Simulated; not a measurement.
**S on Mo(110): change of the work function**

How does S on the hollow site change the work function of Mo(110) as the layer fills?

Method: plane-wave DFT, PBE, built-in PAW.

## 1. Starting point

The cell holds 4 atoms: 4 Mo. Its edges and angles: a = 2.728 Å, b = 2.728 Å, c = 24.682 Å, α = 90.0°, β = 90.0°, γ = 70.5°. Vacuum lies along c.

## 2. The clean slab

The bare slab comes first, as the zero from which every change is counted. The two lowest layers are held at bulk places and the upper ones relax. The dipole correction removes the false field that a one-sided slab makes across the periodic vacuum, so each face gets a flat vacuum level of its own.

File input.yaml:

```yaml
crystal:
  lattice:
    - [2.2273863607, -1.575, 0.0]
    - [2.2273863607, 1.575, 0.0]
    - [0.0, 0.0, 24.6821590822]
  atoms:
    - { symbol: Mo, position: [0.0, 0.0, 0.3646358477] }
    - { symbol: Mo, position: [0.5, 0.5, 0.4548786159] }
    - { symbol: Mo, position: [0.0, 0.0, 0.5451213841] }
    - { symbol: Mo, position: [0.5, 0.5, 0.6353641523] }
kpoints:
  mp_grid: { grid: [12, 12, 1] }
hamiltonian:
  xc: pbe
scf:
  occupations: { method: fermi_dirac, width: 0.1 }
  convergence: { dr2_threshold: 1.0e-08 }
efield:
  axis: 3
  dipole_correction: true
  ramp_position: 0.97
  ramp_width: 0.06
relax:
  f_tol: 0.02
  max_steps: 60
  constraints: [{ sites: [0, 1] }]
output:
  write_potential: true
  write_density: true
  volumetric_format: npy
```

On the command line:

```console
> dft run input.yaml --threads 4 --pin off --max-ram 16384MiB --backend cpu --events-out ev --progress --plain --runs-dir out
```

Numbers of over 12 decimals in the logs are rounded to 6 here.

The log of the run:

```text
Engine: dft, aarch64-unknown-linux-gnu
Pseudopotentials: kind: paw
Pseudopotential: Mo, paw, valence charge 14, recommended cutoff 420 eV (normal), Mo.paw
Functional definition: PBE
  parameter kappa = 0.804
  parameter beta = 0.066725
  exchange = pbe_x(kappa = kappa, mu = beta*pi^2/3)
  correlation = pbe_c(beta = beta)
Crystal: 4 atoms, lattice volume = 173.177 Å³
Basis set: ecut = 420 eV, 3445 PW (Γ), exchange–correlation on 40×40×360 points (8 copies of the dense FFT grid, shifted against one another)
Bands: 34, of which v1, the nominal top of the filled ones, is band 28 counted from 1 (27 counted from 0)
Symmetry: 4 space group operations
k-points: 43 of 144
Non-local potential: Mo, projectors of the file, l = 0: 3, l = 1: 2, l = 2: 2, l = 3: 1
PAW form: soft (Blöchl's): semilocal exchange-correlation on the pseudo side does not see the compensation charge
PAW one-centre angular grid: Mo, 590 points (default); XC on 64 Gauss nodes
Initial density: superposition of atomic densities (neutral atoms: chi_scale 0, normalization atom), corrected by the library's trained network
Initial wavefunctions: pseudopotential atomic-orbital guess
Functional: x = pbe(κ = 0.804, μ = 0.219515), c = pbe(β = 0.066725)
SCF iter   1: F=—  HF=-19821.647128 eV  |F-HF|=—  |Δ(HF+E_count)|=         —  Δρ=3.78e-3  dr2=1.40e-1  ethr=1.77e-3  p=-0.000 e·Å  D=-4.77e-14 V/Å  ΔV_dip=0.00 eV  dr2_dipole=1.17e-6  V_vac-E_F(+/−)=4.86/4.86 eV  ⟨swp⟩=8.9  Hψ=15645  notcnv=0  defer=5
efield: sawtooth ramp at fractional position 0.9700 (set: `efield.ramp_position`, or a place that a band, a saddle search or an elastic batch's reference lends), width 0.0600; the density the first Hamiltonian is built on has a dipole p = -0.000 e·Å; the dipole correction subtracts the counter field D = -4.77e-14 V/Å, which shifts the + side's vacuum level by +0.00 eV against the − side's; the planar-averaged density in the ramp window peaks in size at 1.4e-5 e/Å³
automatic band count: the SCF goes on with 40 bands, as 34 were too few: the levels above may hold too much charge
preconditioner: auto → LDOS  [metal: Δε(μ)=0.026 eV  Ē_g=5.170 eV  σ=0.100 eV  W_gap=0.07  n_scr=16 (ndim 8)  ℏωp=13.8 eV  f_vac=0.563  D(μ)=3.57/eV (n_scr^D=14)  β→1.0]
SCF iter   2: F=—  HF=-19821.643445 eV  |F-HF|=—  |Δ(HF+E_count)|=   3.68e-3  Δρ=1.93e-3  dr2=1.96e-2  ethr=2.50e-4  p=0.000 e·Å  D=4.94e-6 V/Å  ΔV_dip=-0.00 eV  dr2_dipole=1.04e-6  V_vac-E_F(+/−)=4.70/4.70 eV  ⟨swp⟩=2.1  Hψ=2763  notcnv=0  defer=21
SCF iter   3: F=—  HF=-19821.641432 eV  |F-HF|=—  |Δ(HF+E_count)|=   2.01e-3  Δρ=5.02e-4  dr2=1.45e-3  ethr=3.50e-5  p=0.000 e·Å  D=3.71e-6 V/Å  ΔV_dip=-0.00 eV  dr2_dipole=1.26e-7  V_vac-E_F(+/−)=4.72/4.72 eV  ⟨swp⟩=2.2  Hψ=2388  notcnv=0  defer=21
SCF iter   4: F=—  HF=-19821.641192 eV  |F-HF|=—  |Δ(HF+E_count)|=   2.41e-4  Δρ=1.36e-4  dr2=7.48e-5  ethr=2.60e-6  p=0.000 e·Å  D=1.73e-6 V/Å  ΔV_dip=-0.00 eV  dr2_dipole=3.26e-8  V_vac-E_F(+/−)=4.71/4.71 eV  ⟨swp⟩=3.0  Hψ=2598  notcnv=0  defer=21
SCF iter   5: F=—  HF=-19821.641212 eV  |F-HF|=—  |Δ(HF+E_count)|=   2.06e-5  Δρ=3.96e-5  dr2=6.14e-6  ethr=1.34e-7  p=0.000 e·Å  D=1.84e-7 V/Å  ΔV_dip=-0.00 eV  dr2_dipole=7.59e-10  V_vac-E_F(+/−)=4.70/4.70 eV  ⟨swp⟩=2.6  Hψ=2473  notcnv=0  defer=21
SCF iter   6: F=—  HF=-19821.641292 eV  |F-HF|=—  |Δ(HF+E_count)|=   7.97e-5  Δρ=1.55e-5  dr2=8.69e-7  ethr=1.10e-8  p=-0.000 e·Å  D=-9.75e-8 V/Å  ΔV_dip=0.00 eV  dr2_dipole=2.59e-12  V_vac-E_F(+/−)=4.70/4.70 eV  ⟨swp⟩=2.1  Hψ=2413  notcnv=0  defer=21
SCF iter   7: F=—  HF=-19821.641293 eV  |F-HF|=—  |Δ(HF+E_count)|=   4.78e-7  Δρ=4.02e-6  dr2=7.38e-8  ethr=1.55e-9  p=-0.000 e·Å  D=-1.25e-7 V/Å  ΔV_dip=0.00 eV  dr2_dipole=3.69e-11  V_vac-E_F(+/−)=4.69/4.69 eV  ⟨swp⟩=2.1  Hψ=2303  notcnv=0  defer=21
SCF iter   8: F=-19821.641293 eV  HF=-19821.641293 eV  |F-HF|=4.27e-9  |Δ(HF+E_count)|=   8.39e-8  Δρ=1.47e-6  dr2=6.62e-9  ethr=1.79e-11  p=-0.000 e·Å  D=-2.43e-8 V/Å  ΔV_dip=0.00 eV  dr2_dipole=1.83e-12  V_vac-E_F(+/−)=4.69/4.69 eV  ⟨swp⟩=10.7  Hψ=11440  notcnv=0
SCF 1 converged in 8 iterations: F = -19821.641293 eV  dr2 = 6.62e-9
  greatest PAW one-centre occupation: 0.998 electrons in one spin orbital (limit 2), on the Mo atom at site 0 (counted from 0), in its partial waves of l = 0
relax step   1: F+E_penalty+E_count = -19821.64129266 eV  Δ(F+E_penalty+E_count) = +0.000e0 eV  max|allowed force component| = 6.071e-1 eV/Å  Δτ_max = 0.0000 Å  (8 SCF iters, accepted)
Bands: 40, of which v1, the nominal top of the filled ones, is band 28 counted from 1 (27 counted from 0)
Initial density: handed on by an earlier stage of this run
Initial wavefunctions: those handed on with the density
iter 1 solved again at ethr=6.81e-4 eV; its pass at ethr=3.10e-3 eV (dr2=3.81e-1 eV) is discarded
SCF iter   1: F=—  HF=-19821.655302 eV  |F-HF|=—  |Δ(HF+E_count)|=         —  Δρ=9.01e-3  dr2=3.79e-1  ethr=6.81e-4  p=0.000 e·Å  D=7.11e-7 V/Å  ΔV_dip=-0.00 eV  dr2_dipole=2.16e-3  V_vac-E_F(+/−)=4.71/4.71 eV  ⟨swp⟩=1.6  Hψ=6582  notcnv=0  defer=26
efield: sawtooth ramp at fractional position 0.9700 (set: `efield.ramp_position`, or a place that a band, a saddle search or an elastic batch's reference lends), width 0.0600; the density the first Hamiltonian is built on has a dipole p = 0.000 e·Å; the dipole correction subtracts the counter field D = 7.11e-7 V/Å, which shifts the + side's vacuum level by -0.00 eV against the − side's; the planar-averaged density in the ramp window peaks in size at 3.6e-6 e/Å³
preconditioner: auto → LDOS  [metal: Δε(μ)=0.032 eV  Ē_g=5.280 eV  σ=0.100 eV  W_gap=0.08  n_scr=16 (ndim 8)  ℏωp=13.8 eV  f_vac=0.569  D(μ)=3.64/eV (n_scr^D=14)  β→1.0]
SCF iter   2: F=—  HF=-19821.637650 eV  |F-HF|=—  |Δ(HF+E_count)|=   1.77e-2  Δρ=4.01e-3  dr2=1.08e-1  ethr=6.78e-4  p=0.007 e·Å  D=7.44e-3 V/Å  ΔV_dip=-0.18 eV  dr2_dipole=1.22e-3  V_vac-E_F(+/−)=4.51/4.69 eV  ⟨swp⟩=2.3  Hψ=2710  notcnv=0  defer=26
SCF iter   3: F=—  HF=-19821.629266 eV  |F-HF|=—  |Δ(HF+E_count)|=   8.38e-3  Δρ=1.79e-3  dr2=1.82e-2  ethr=1.92e-4  p=0.006 e·Å  D=6.37e-3 V/Å  ΔV_dip=-0.16 eV  dr2_dipole=2.87e-4  V_vac-E_F(+/−)=4.55/4.71 eV  ⟨swp⟩=2.4  Hψ=3010  notcnv=0  defer=26
SCF iter   4: F=—  HF=-19821.625514 eV  |F-HF|=—  |Δ(HF+E_count)|=   3.75e-3  Δρ=4.20e-4  dr2=7.00e-4  ethr=3.26e-5  p=0.007 e·Å  D=7.29e-3 V/Å  ΔV_dip=-0.18 eV  dr2_dipole=1.75e-5  V_vac-E_F(+/−)=4.52/4.70 eV  ⟨swp⟩=3.0  Hψ=2790  notcnv=0  defer=26
[...]
SCF iter   2: F=—  HF=-19821.665870 eV  |F-HF|=—  |Δ(HF+E_count)|=   3.93e-3  Δρ=2.32e-3  dr2=4.41e-2  ethr=1.98e-4  p=0.006 e·Å  D=6.20e-3 V/Å  ΔV_dip=-0.15 eV  dr2_dipole=3.08e-3  V_vac-E_F(+/−)=4.55/4.71 eV  ⟨swp⟩=2.0  Hψ=2812  notcnv=0  defer=26
SCF iter   3: F=—  HF=-19821.662933 eV  |F-HF|=—  |Δ(HF+E_count)|=   2.94e-3  Δρ=8.29e-4  dr2=4.40e-3  ethr=7.87e-5  p=0.006 e·Å  D=6.03e-3 V/Å  ΔV_dip=-0.15 eV  dr2_dipole=6.38e-4  V_vac-E_F(+/−)=4.55/4.70 eV  ⟨swp⟩=2.0  Hψ=2291  notcnv=0  defer=26
SCF iter   4: F=—  HF=-19821.662283 eV  |F-HF|=—  |Δ(HF+E_count)|=   6.51e-4  Δρ=2.74e-4  dr2=4.17e-4  ethr=7.86e-6  p=0.005 e·Å  D=5.31e-3 V/Å  ΔV_dip=-0.13 eV  dr2_dipole=6.02e-5  V_vac-E_F(+/−)=4.57/4.70 eV  ⟨swp⟩=3.5  Hψ=3106  notcnv=0  defer=26
SCF iter   5: F=—  HF=-19821.662246 eV  |F-HF|=—  |Δ(HF+E_count)|=   3.68e-5  Δρ=7.82e-5  dr2=1.95e-5  ethr=7.45e-7  p=0.005 e·Å  D=5.03e-3 V/Å  ΔV_dip=-0.12 eV  dr2_dipole=1.51e-6  V_vac-E_F(+/−)=4.57/4.70 eV  ⟨swp⟩=2.5  Hψ=2546  notcnv=0  defer=26
SCF iter   6: F=—  HF=-19821.662253 eV  |F-HF|=—  |Δ(HF+E_count)|=   7.25e-6  Δρ=2.97e-5  dr2=1.84e-6  ethr=3.47e-8  p=0.005 e·Å  D=4.92e-3 V/Å  ΔV_dip=-0.12 eV  dr2_dipole=6.05e-9  V_vac-E_F(+/−)=4.57/4.70 eV  ⟨swp⟩=2.1  Hψ=2333  notcnv=0  defer=26
SCF iter   7: F=—  HF=-19821.662328 eV  |F-HF|=—  |Δ(HF+E_count)|=   7.45e-5  Δρ=1.27e-5  dr2=5.17e-7  ethr=3.28e-9  p=0.005 e·Å  D=4.84e-3 V/Å  ΔV_dip=-0.12 eV  dr2_dipole=2.83e-8  V_vac-E_F(+/−)=4.58/4.70 eV  ⟨swp⟩=2.1  Hψ=2436  notcnv=0  defer=26
SCF iter   8: F=—  HF=-19821.662328 eV  |F-HF|=—  |Δ(HF+E_count)|=   8.29e-8  Δρ=2.78e-6  dr2=3.22e-8  ethr=9.24e-10  p=0.005 e·Å  D=4.83e-3 V/Å  ΔV_dip=-0.12 eV  dr2_dipole=1.60e-9  V_vac-E_F(+/−)=4.58/4.70 eV  ⟨swp⟩=2.8  Hψ=3061  notcnv=0  defer=26
SCF iter   9: F=-19821.662328 eV  HF=-19821.662328 eV  |F-HF|=6.62e-9  |Δ(HF+E_count)|=   1.90e-8  Δρ=8.02e-7  dr2=1.26e-9  ethr=1.79e-11  p=0.005 e·Å  D=4.82e-3 V/Å  ΔV_dip=-0.12 eV  dr2_dipole=8.06e-15  V_vac-E_F(+/−)=4.58/4.70 eV  ⟨swp⟩=10.1  Hψ=11130  notcnv=0
SCF 3 converged in 9 iterations: F = -19821.662328 eV  dr2 = 1.26e-9
relax step   3: F+E_penalty+E_count = -19821.66232783 eV  Δ(F+E_penalty+E_count) = -2.104e-2 eV  max|allowed force component| = 1.718e-1 eV/Å  Δτ_max = 0.0695 Å  (9 SCF iters, accepted)
SCF iter   1: F=—  HF=-19821.663916 eV  |F-HF|=—  |Δ(HF+E_count)|=         —  Δρ=8.39e-4  dr2=3.50e-3  ethr=6.23e-5  p=0.005 e·Å  D=4.82e-3 V/Å  ΔV_dip=-0.12 eV  dr2_dipole=1.17e-4  V_vac-E_F(+/−)=4.57/4.69 eV  ⟨swp⟩=2.4  Hψ=3395  notcnv=0  defer=26
efield: sawtooth ramp at fractional position 0.9700 (set: `efield.ramp_position`, or a place that a band, a saddle search or an elastic batch's reference lends), width 0.0600; the density the first Hamiltonian is built on has a dipole p = 0.005 e·Å; the dipole correction subtracts the counter field D = 4.82e-3 V/Å, which shifts the + side's vacuum level by -0.12 eV against the − side's; the planar-averaged density in the ramp window peaks in size at 4.2e-6 e/Å³
preconditioner: auto → LDOS  [metal: Δε(μ)=0.010 eV  Ē_g=5.198 eV  σ=0.100 eV  W_gap=0.02  n_scr=16 (ndim 8)  ℏωp=13.8 eV  f_vac=0.567  D(μ)=3.47/eV (n_scr^D=14)  β→1.0]
SCF iter   2: F=—  HF=-19821.663778 eV  |F-HF|=—  |Δ(HF+E_count)|=   1.38e-4  Δρ=4.26e-4  dr2=1.37e-3  ethr=6.24e-6  p=0.004 e·Å  D=4.06e-3 V/Å  ΔV_dip=-0.10 eV  dr2_dipole=2.10e-5  V_vac-E_F(+/−)=4.60/4.70 eV  ⟨swp⟩=2.0  Hψ=2569  notcnv=0  defer=26
SCF iter   3: F=—  HF=-19821.663680 eV  |F-HF|=—  |Δ(HF+E_count)|=   9.75e-5  Δρ=1.70e-4  dr2=1.67e-4  ethr=2.44e-6  p=0.004 e·Å  D=4.18e-3 V/Å  ΔV_dip=-0.10 eV  dr2_dipole=3.14e-6  V_vac-E_F(+/−)=4.59/4.69 eV  ⟨swp⟩=2.0  Hψ=2242  notcnv=0  defer=26
SCF iter   4: F=—  HF=-19821.663648 eV  |F-HF|=—  |Δ(HF+E_count)|=   3.23e-5  Δρ=4.02e-5  dr2=5.53e-6  ethr=2.98e-7  p=0.004 e·Å  D=4.07e-3 V/Å  ΔV_dip=-0.10 eV  dr2_dipole=5.62e-7  V_vac-E_F(+/−)=4.60/4.70 eV  ⟨swp⟩=3.4  Hψ=3040  notcnv=0  defer=26
SCF iter   5: F=—  HF=-19821.663725 eV  |F-HF|=—  |Δ(HF+E_count)|=   7.67e-5  Δρ=1.23e-5  dr2=5.71e-7  ethr=9.88e-9  p=0.004 e·Å  D=3.99e-3 V/Å  ΔV_dip=-0.10 eV  dr2_dipole=4.19e-8  V_vac-E_F(+/−)=4.60/4.70 eV  ⟨swp⟩=2.7  Hψ=2627  notcnv=0  defer=26
SCF iter   6: F=—  HF=-19821.663725 eV  |F-HF|=—  |Δ(HF+E_count)|=   2.10e-7  Δρ=3.79e-6  dr2=5.79e-8  ethr=1.02e-9  p=0.004 e·Å  D=3.95e-3 V/Å  ΔV_dip=-0.10 eV  dr2_dipole=2.24e-9  V_vac-E_F(+/−)=4.60/4.70 eV  ⟨swp⟩=2.3  Hψ=2351  notcnv=0  defer=26
SCF iter   7: F=-19821.663725 eV  HF=-19821.663725 eV  |F-HF|=3.88e-9  |Δ(HF+E_count)|=   3.93e-8  Δρ=1.56e-6  dr2=8.52e-9  ethr=1.79e-11  p=0.004 e·Å  D=3.94e-3 V/Å  ΔV_dip=-0.10 eV  dr2_dipole=2.54e-10  V_vac-E_F(+/−)=4.60/4.70 eV  ⟨swp⟩=10.8  Hψ=11535  notcnv=0
SCF 4 converged in 7 iterations: F = -19821.663725 eV  dr2 = 8.52e-9
relax step   4: F+E_penalty+E_count = -19821.66372504 eV  Δ(F+E_penalty+E_count) = -1.397e-3 eV  max|allowed force component| = 6.160e-3 eV/Å  Δτ_max = 0.0105 Å  (7 SCF iters, accepted)
NSCF: frozen V_eff on 43 k-points
the band table was solved once a step of the walk had ended and its energy, with any forces and stress, was formed, with the checks that follow a solve (8320 applications of the Hamiltonian). They found nothing against the state; the energy, forces and stress were not computed again (output.eigenvalues in the input reference)
SCF converged after 7 iterations
Free energy (F): -19821.663725 eV
Harris-Foulkes:  -19821.663725 eV  (|F-HF|=3.88e-9)
Internal energy: -19821.546906 eV  (E = F + TS)
E sigma→0 (E₀):  -19821.605316 eV
Entropy (-TS):   -0.116819 eV (-29.205 meV/atom)
Fermi energy:    4.749028 eV
Dipole field:    D = 0.003959 V/Å  (p = 0.003789 e·Å, saw-weighted, corrected)
Work function:   Φ+ = 4.5981 eV   Φ− = 4.6959 eV
Levels:          The Fermi level and band energies are counted from a zero that moves with the ramp; work functions are not
--- Per-component energies (eV) ---
  E_band       = -1128.803101
  E_kinetic    = 1758.636077
  E_local      = -73076.344926  (includes V_loc(G=0)·N_el)
  E_nonlocal   = 573.008626
  E_hartree    = 35551.714988
  E_xc         = -730.509318
  E_vxc        = -911.323818  (∫ρ·V_xc dr)
  E_paw        = -12805.328642  (= ΣΔE_a)
  E_vpaw       = -576.218629  (= ΣTr[D̂ρ^β])
  E_aug_tail   = 0.000170  (compensation charges beyond the density's cutoff)
  E_efield     = 0.000007  (sawtooth field / dipole correction)
  E_vefield    = 0.002053  (∫n·V_field dr)
  E_ewald      = 28907.276112
  E_smearing   = -0.116819  (= −TS)
  E_closure    = -0.000000  (closes the sum)
  Σ components = -19821.663725   (vs F -19821.663725, Δ=0.00e0)
--- Forces (eV/Å), atoms counted from 1 ---
  atom   1  Mo     0.00000000     0.00000000     0.48968382
  atom   2  Mo     0.00000000    -0.00000000    -0.48732685
  atom   3  Mo     0.00000000    -0.00000000    -0.00615989
  atom   4  Mo     0.00000000     0.00000000     0.00374740
  max |Σ_I F_I| component: 5.55e-5 eV/Å
--- Band table (eV; the first three rows and the last of 43) ---
  k-point 0: bands = [... 24 lower, 3.2679, 3.3587, 3.5222, 3.7666, 4.8655, 5.1015, 5.8499, 5.9160, ... 8 higher]
  k-point 1: bands = [... 24 lower, 3.1262, 3.2374, 3.5562, 3.9741, 4.5550, 5.1890, 5.4643, 5.7715, ... 8 higher]
  k-point 2: bands = [... 24 lower, 2.9540, 3.0742, 3.7021, 3.9784, 4.4501, 4.6794, 5.6510, 5.7078, ... 8 higher]
  k-point 42: bands = [... 24 lower, 3.2412, 5.2680, 5.2859, 5.5507, 5.7353, 6.1980, 7.4154, 7.7054, ... 8 higher]
--- Relaxed structure (4 steps of the walk, 3 accepted, 0 SCFs on fresh bases) ---
  F+E_penalty+E_count = -19821.66372504 eV   max|allowed force component| = 6.160e-3 eV/Å
  atoms:
    - { symbol: Mo, position: [0.0, 0.0, 0.364636] }
    - { symbol: Mo, position: [0.500000, 0.500000, 0.454879] }
    - { symbol: Mo, position: [-3.9180990042764115e-19, 3.9180990042764115e-19, 0.546022] }
    - { symbol: Mo, position: [0.500000, 0.500000, 0.632974] }
```

Wall time 26 s (4 threads of Arm Neoverse V1, shared host); peak memory 0.58 GiB.

The steps of the relaxation:

| step | energy less that of the first step (eV) | largest force component (eV/Å) |
| --- | --- | --- |
| 1 | 0.0000 | 0.6071 |
| 2 | 0.0156 | 0.8030 |
| 3 | -0.0210 | 0.1718 |
| 4 | -0.0224 | 0.0062 |

Relaxation step 2 was tried and not accepted.

Forces are held to the 4 operations that the run works with; a distortion that breaks them can't arise in this run.

The atoms that moved most (Å):

| atom | dx | dy | dz | length |
| --- | --- | --- | --- | --- |
| Mo4 | 0.000 | 0.000 | -0.059 | 0.059 |
| Mo3 | 0.000 | 0.000 | 0.022 | 0.022 |

Final coordinates:

```xyz
4
Lattice="2.2274 -1.5750 0.0000 2.2274 1.5750 0.0000 0.0000 0.0000 24.6822" Properties=species:S:1:pos:R:3
Mo    0.0000    0.0000    9.0000
Mo    2.2274    0.0000   11.2274
Mo    0.0000    0.0000   13.4770
Mo    2.2274    0.0000   15.6232
```

This step gave:

```
energy at zero smearing        : -19821.6053 eV
work function, upper face      : 4.598 eV
work function, lower face      : 4.696 eV
dipole along the normal        : 0.003789 e·Å
step between the vacuum levels : -0.09771 eV
```

Running mean over 2.227 Å of the planar mean; the ramp of the sawtooth is left out. Electron's electrostatic potential energy less the Fermi level against z:

| z (Å) | electron's electrostatic potential energy less the Fermi level (eV) |
| --- | --- |
| 4 | 4.69 |
| 5 | 4.68 |
| 6 | 4.55 |
| 7 | 3.21 |
| 8 | -5.98 |
| 9 | -12.4 |
| 10 | -12.7 |
| 11 | -12.9 |
| 12 | -12.7 |
| 13 | -12.8 |
| 14 | -13.4 |
| 15 | -13.3 |
| 16 | -11.5 |
| 17 | -1.49 |
| 18 | 3.99 |
| 19 | 4.54 |
| 20 | 4.59 |
| 21 | 4.60 |

The relaxation took 4 steps and lowered the energy by 0.022 eV; the largest force on the free atoms ends at 0.0062 eV/Å.

The work function of the upper face is 4.60 eV.

[end of part 1 of 4]

[Logs are printed without paths, hosts, clocks, repeated set-up lines and the standing remarks that a program may print on its own settings, such as how far it seeks lower states.]

[Hosts, paths, dates, database ids (printed as entryN), source tags and the programs' standing remarks are cut or masked in the printed files.]

[Maps of the electrostatic potential energy from the program leave out the sawtooth potential of an applied field or a dipole correction, so their vacuum need not be flat; planar profiles and work functions include it.]
